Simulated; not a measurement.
# Simulated STM of Al(100)-c(2x2)-Si, bridge site, part 4 of 4

Wanted: filled- and empty-state images of Al(100)-c(2x2)-Si, bridge site.

Plane-wave DFT, r2SCAN, built-in PAW (the session's first sound run).

So far, work function, upper face (eV): step 2 (relaxation, r2SCAN) 5.21; step 3 (images and spectra, r2SCAN) 5.19; step 4 (another functional: hamiltonian.xc = "rpbe") 4.98; step 5 (another functional: hamiltonian.xc = "lda") 5.16.

### 7. Varying the input: efield.ramp_width = 0.04 and efield.amplitude = -0.2

Level of this step: plane-wave DFT, r2SCAN, built-in PAW; Tersoff-Hamann images.

Another changed input: it repeats the earlier run that gave the images with efield.ramp_width from 0.06 to 0.04 and efield.amplitude to -0.2; its output block differs too.

input.yaml

```yaml
crystal:
  lattice:
    - [4.05, 0.0, 0.0]
    - [0.0, 4.05, 0.0]
    - [0.0, 0.0, 24.9584498931]
  atoms:
    - { symbol: Al, position: [0.0, 0.5, 0.3405660222] }
    - { symbol: Al, position: [0.5, 0.0, 0.3405660222] }
    - { symbol: Al, position: [0.0, 0.0, 0.4217008686] }
    - { symbol: Al, position: [0.5, 0.5, 0.4217008686] }
    - { symbol: Al, position: [0.0003582672, 0.5003582672, 0.5034634998] }
    - { symbol: Al, position: [0.4996417328, -0.0003582672, 0.5034634998] }
    - { symbol: Al, position: [-0.0067812401, 0.0067812401, 0.5840100998] }
    - { symbol: Al, position: [0.5067812401, 0.4932187599, 0.5840100998] }
    - { symbol: Si, position: [0.25, 0.75, 0.6631821168] }
kpoints:
  mp_grid: { grid: [16, 16, 1] }
hamiltonian:
  xc: r2scan
scf:
  occupations: { method: fermi_dirac, width: 0.05 }
  convergence: { dr2_threshold: 1.0e-09 }
  n_extra_bands: 20
efield:
  axis: 3
  dipole_correction: true
  ramp_position: 0.97
  ramp_width: 0.04
  amplitude: -0.2
output:
  band_densities: [{ e_range: [-0.4, 0] }, { e_range: [0, 0.4] }]
  write_potential: true
  write_density: true
  volumetric_format: npy
```

Run with:

```console
$ dft run input.yaml --threads 2 --pin off --max-ram 3072MiB --backend cpu --events-out ev --progress --plain --runs-dir out
```

Numbers of over 12 decimals in the logs are rounded to 6 here.

Log:

```text
[...]
Crystal: 9 atoms, lattice volume = 409.381 Å³
Basis set: ecut = 500 eV, 10499 PW (Γ), exchange–correlation on 120×120×768 points (64 copies of the dense FFT grid, shifted against one another)
Bands: 34, of which v1, the nominal top of the filled ones, is band 14 counted from 1 (13 counted from 0)
Symmetry: 4 space group operations
[...]
k-points: 73 of 256
[...]
SCF iter   1: F=—  HF=-4959.420876 eV  |F-HF|=—  |Δ(HF+E_count)|=         —  Δρ=9.73e-3  dr2=2.02e1  dr2_τ=3.43e-2  ethr=1.77e-3  p=-0.090 e·Å  D=-3.97e-2 V/Å  ΔV_dip=0.99 eV  dr2_dipole=1.18e1  V_vac-E_F(+/−)=2.72/6.43 eV  ⟨swp⟩=8.4  Hψ=15879  notcnv=0  defer=498
[...]
SCF iter   9: F=-4958.805603 eV  HF=-4958.805603 eV  |F-HF|=5.05e-10  |Δ(HF+E_count)|=   1.19e-8  Δρ=3.22e-7  dr2=9.39e-10  dr2_τ=4.34e-12  ethr=3.57e-12  p=-0.267 e·Å  D=-1.18e-1 V/Å  ΔV_dip=2.95 eV  dr2_dipole=1.72e-11  V_vac-E_F(+/−)=3.90/5.65 eV  ⟨swp⟩=19.7  Hψ=19016  notcnv=0
SCF 1 converged in 9 iterations: F = -4958.805603 eV  dr2 = 9.39e-10
[...]
SCF converged after 9 iterations
Free energy (F): -4958.805603 eV
[...]
Internal energy: -4958.773727 eV  (E = F + TS)
E sigma→0 (E₀):  -4958.789665 eV
Entropy (-TS):   -0.031877 eV (-3.542 meV/atom)
Fermi energy:    -0.113773 eV
Dipole field:    D = -0.118149 V/Å  (p = -0.267299 e·Å, saw-weighted, corrected)
Work function:   not extracted (applied field tilts the vacuum); planar V_es + V_field profile in the machine report
[...]
--- Band table (eV; the first three rows and the last of 73) ---
  k-point 0: bands = [... 10 lower, -1.4083, -1.2607, -0.4679, -0.0814, 0.1437, 0.5797, 0.6483, 1.5377, ... 16 higher]
  k-point 1: bands = [... 10 lower, -1.2532, -0.7984, -0.4850, -0.1327, 0.2771, 0.6074, 0.9131, 1.5081, ... 16 higher]
  k-point 2: bands = [... 10 lower, -1.2505, -1.1251, -0.3568, 0.4476, 0.5664, 0.6380, 1.3740, 1.4732, ... 16 higher]
  k-point 72: bands = [... 10 lower, -3.2399, -3.0762, -2.6319, -1.5027, -1.1467, -0.4331, -0.1902, 0.8194, ... 16 higher]
--- Band densities, each state counted as filled ---
  window                                       electrons  max residual (eV)  cut levels
  e_range: [-0.4, 0]                            1.554688             1.1e-5           0
  e_range: [0, 0.4]                             1.718750             1.5e-4           0
```

Run time: 2.7 min. Hardware: 2 threads of Intel Xeon Platinum 8259CL at 2.50GHz (Skylake/Cascade Lake), shared host; peak memory 2.3 GiB.

Numbers from this step:

```
energy at zero smearing  : -4958.7897 eV
dipole along the normal  : -0.2673 e·Å
decay constant at -0.4 V : 1.299 Å⁻¹
decay constant at +0.4 V : 1.224 Å⁻¹
```

Tip height over the top atom over a1 and a2. Constant current at the density 1.837e-04 e/Å^3, sample bias -0.4 V.

Ten even steps from '0' (1.61 Å) to '9' (2.88 Å), each cell a mean:
```
778888888888887766554433445566
788889999998888776654444445667
888999999999988877655444455677
889999999999998877665544556677
889999999999998877665555556677
889999999999998877665555556677
889999999999998877665544556677
888999999999988877655444455677
788899999999888776655444455667
778888899888887766554433445566
677788888888777665544333344556
666777777777766655433222233455
556666777766665544332211223344
455566666665555443221111112234
344455555555444332211000011223
334444555544443322110000001122
334444555544443322110000001122
344455555555444332210000001223
445555666655554433221100112233
556666666666665544322111122344
566777777777766554433222233445
677778888887777665443333334456
```
Columns: a1 from 0 to 0.967; rows upwards: a2 from 0 to 0.967.

Tip height over the top atom over a1 and a2. Constant current at the density 1.918e-04 e/Å^3, sample bias +0.4 V.

Values in Å, 12 rows by 16 columns, each cell a mean:
```
2.55 2.63 2.69 2.72 2.73 2.72 2.69 2.63 2.55 2.45 2.35 2.26 2.21 2.24 2.33 2.44
2.63 2.71 2.76 2.79 2.80 2.79 2.75 2.70 2.61 2.52 2.41 2.32 2.29 2.33 2.42 2.53
2.67 2.75 2.80 2.83 2.84 2.82 2.78 2.72 2.64 2.54 2.43 2.35 2.33 2.38 2.47 2.58
2.68 2.75 2.80 2.82 2.83 2.81 2.77 2.71 2.62 2.52 2.41 2.34 2.32 2.38 2.48 2.58
2.63 2.70 2.75 2.77 2.78 2.76 2.71 2.64 2.55 2.45 2.34 2.27 2.27 2.34 2.44 2.54
2.56 2.62 2.67 2.69 2.69 2.67 2.62 2.55 2.45 2.34 2.24 2.18 2.18 2.26 2.36 2.47
2.43 2.50 2.54 2.57 2.56 2.53 2.48 2.41 2.31 2.20 2.09 2.04 2.05 2.13 2.24 2.34
2.30 2.37 2.41 2.43 2.43 2.40 2.35 2.27 2.17 2.06 1.96 1.91 1.92 2.00 2.10 2.21
2.18 2.25 2.30 2.33 2.33 2.31 2.27 2.20 2.11 2.01 1.91 1.84 1.83 1.88 1.98 2.08
2.17 2.25 2.31 2.35 2.36 2.35 2.32 2.26 2.17 2.07 1.97 1.88 1.84 1.87 1.96 2.06
2.28 2.36 2.43 2.47 2.49 2.48 2.45 2.39 2.31 2.22 2.11 2.01 1.96 1.97 2.06 2.17
2.42 2.50 2.57 2.60 2.62 2.61 2.58 2.52 2.44 2.35 2.24 2.14 2.09 2.11 2.20 2.31
```
Columns: a1 from 0 to 0.967; rows upwards: a2 from 0 to 0.967.

```
                                      quantity  this run  earlier run  difference
                 dipole along the normal (e·Å)   -0.2673     -0.06971       -0.20
                decay constant at -0.4 V (Å⁻¹)     1.299        1.365      -0.066
corrugation at -0.4 V, setpoint from 2.5 Å (Å)     1.268        1.232       0.037
                decay constant at +0.4 V (Å⁻¹)     1.224        1.302      -0.078
corrugation at +0.4 V, setpoint from 2.5 Å (Å)     1.025        1.036      -0.011
```

The applied field differs between the two, so the dipoles differ in any case.

Besides the dipole, what moves beyond 0.01 in its unit (for the dipole 0.5 % and 5e-5 e·Å, for corrugations under 0.1 Å a tenth of their size): decay constant at +0.4 V (-0.0777 Å⁻¹), decay constant at -0.4 V (-0.0663 Å⁻¹), corrugation at -0.4 V, setpoint from 2.5 Å (+0.0366 Å) and corrugation at +0.4 V, setpoint from 2.5 Å (-0.0108 Å).

### 8. What came out

| Property | Result |
| --- | --- |
| work function | 5.19 eV |
| filled states, sample bias -0.05 V, setpoint the mean density at 2.5 Å | corrugation 0.87 Å, highest over Si |
| filled states, sample bias -0.05 V, setpoint the mean density at 4 Å | corrugation 0.43 Å, highest over Si |
| filled states, sample bias -0.4 V, setpoint the mean density at 2.5 Å | corrugation 1.2 Å, highest over Si |
| filled states, sample bias -0.4 V, setpoint the mean density at 4 Å | corrugation 0.64 Å, highest over Si |
| filled states, sample bias -1.2 V, setpoint the mean density at 2.5 Å | corrugation 1.2 Å, highest over Si |
| filled states, sample bias -1.2 V, setpoint the mean density at 4 Å | corrugation 0.59 Å, highest over Si |
| empty states, sample bias +0.05 V, setpoint the mean density at 2.5 Å | corrugation 1.2 Å, highest over Si |
| empty states, sample bias +0.05 V, setpoint the mean density at 4 Å | corrugation 0.78 Å, highest over Si |
| empty states, sample bias +0.4 V, setpoint the mean density at 2.5 Å | corrugation 1.0 Å, highest over Si |
| empty states, sample bias +0.4 V, setpoint the mean density at 4 Å | corrugation 0.50 Å, highest over Si |
| empty states, sample bias +1.2 V, setpoint the mean density at 2.5 Å | corrugation 0.83 Å, highest over Si |
| empty states, sample bias +1.2 V, setpoint the mean density at 4 Å | corrugation 0.35 Å, highest over Si |

The bright spots lie over Si in the filled states and over Si in the empty states, with corrugations from 0.35 to 1.2 Å. Between 3 and 5 Å the density falls as exp(−2κz) with κ from 1.25 to 1.42 Å⁻¹, so the current drops by a factor of 12 to 17 per ångström. Windows of 0.1 eV or less hold few states of the mesh, so their images are sensitive to sampling. The Tersoff-Hamann model takes an s-wave tip and leaves out forces between tip and sample. Images nearer than 3 Å are at the edge of what it can describe. The in-plane cell was held at the value typed in, not relaxed.

[Logs are printed without paths, hosts, clocks, repeated set-up lines and the standing remarks that a program may print on its own settings, such as how far it seeks lower states.]

[Hosts, paths, dates, database ids (printed as entryN), source tags and the programs' standing remarks are cut or masked in the printed files.]
